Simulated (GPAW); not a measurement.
Records of electronic-structure calculations.

```xyz
4
Lattice="4.625 0.000 0.000 0.000 4.525 0.000 0.000 0.000 17.156" Properties=species:S:1:pos:R:3 subject="puckered SnTe monolayer: simulated STM images" method="GPAW, PAW setups; slab in vacuum (and 1 further level or step)" program="GPAW 26.7.0" settings_of_one_run="mode pw, cutoff 400 eV, PBE, k mesh (6, 6), fermi-dirac smearing, smearing width 0.05 eV, nbands 200, dipole on, probe 4.8 Å, height 3 Å, vac 7 Å, STM (-1, 1) V" cost="2 runs, 42 min in all on 1 thread of Arm Neoverse V2, shared host (the runs of this entry)" notes="The images are of Tersoff-Hamann type: an s-wave tip, no tip-sample forces, heights closer than in a microscope. The layer’s cell and atoms come from the relaxation; spin-orbit coupling and temperature are left out." work_function_both_faces_fermi_level_placed_in_the_gap_by_the_smearing="3.79 eV" ionisation_energy_from_the_upper_face_highest_filled_level_on_the_mesh="4.39 eV" electron_affinity_from_the_upper_face_lowest_empty_kohn_sham_level_on_the_mesh="3.13 eV" dipole_along_the_normal="-4.7e-4 e Å, near the numerical noise" corrugation_at_minus_1_v="0.593 Å" corrugation_at_1_v="0.494 Å"
Sn    0.102    0.000    7.231
Te    2.211    2.263    7.000
Te    4.524    0.000   10.156
Sn    2.415    2.263    9.924
```

[Logs are printed without paths, hosts, clocks, repeated set-up lines and the standing remarks that a program may print on its own settings, such as how far it seeks lower states.]

[Hosts, paths, dates, database ids (printed as entryN), source tags and the programs' standing remarks are cut or masked in the printed files.]
